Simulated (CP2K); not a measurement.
Two runs for the N K edge of 4-hydroxypyridine. Run A: CP2K XAS_TDP, all-electron GAPW, PBEh(45%), aug-cc-pVDZ, TDA, no relativity. Run B differs in one setting.

First lines with a strength over 0.0015. A:

```csv
atom,energy (eV),states,"strength, one atom"
N5 (bonded to 2 C),395.09,1,0.0505
,401.07,1,0.0044
,401.49,1,0.0037
,402.23,1,0.0016
,402.27,1,0.0037
```

B:

| atom | energy (eV) | states | strength, one atom |
| --- | --- | --- | --- |
| N5 (bonded to 2 C) | 395.64 | 1 | 0.0504 |
|  | 401.62 | 1 | 0.0044 |
|  | 402.03 | 1 | 0.0037 |
|  | 402.78 | 1 | 0.0016 |
|  | 402.82 | 1 | 0.0037 |

**Question.** Which was it: the functional, the basis, scalar relativity switched on, GW2X switched on?

Scalar relativity switched on. Relativity shifts all lines of an element by nearly the same amount and keeps their strengths. Against PBEh(45%) in aug-cc-pVDZ, the leading line moves by +0.55 eV, to 395.64 eV.

Run times and hardware (CP2K, core-level spectrum, PBEh(45%), all-electron, C5H5NO, 12 atoms, basis aug-cc-pVDZ): 2 runs, 100 s each, on 2 threads of Arm Neoverse V1, shared host.

[Banner, clock and machine lines of the logs are left out without a mark of their own.]

[Logs are printed without paths, hosts, clocks, repeated set-up lines and the standing remarks that a program may print on its own settings, such as how far it seeks lower states.]

[Hosts, paths, dates, database ids (printed as entryN), source tags and the programs' standing remarks are cut or masked in the printed files.]
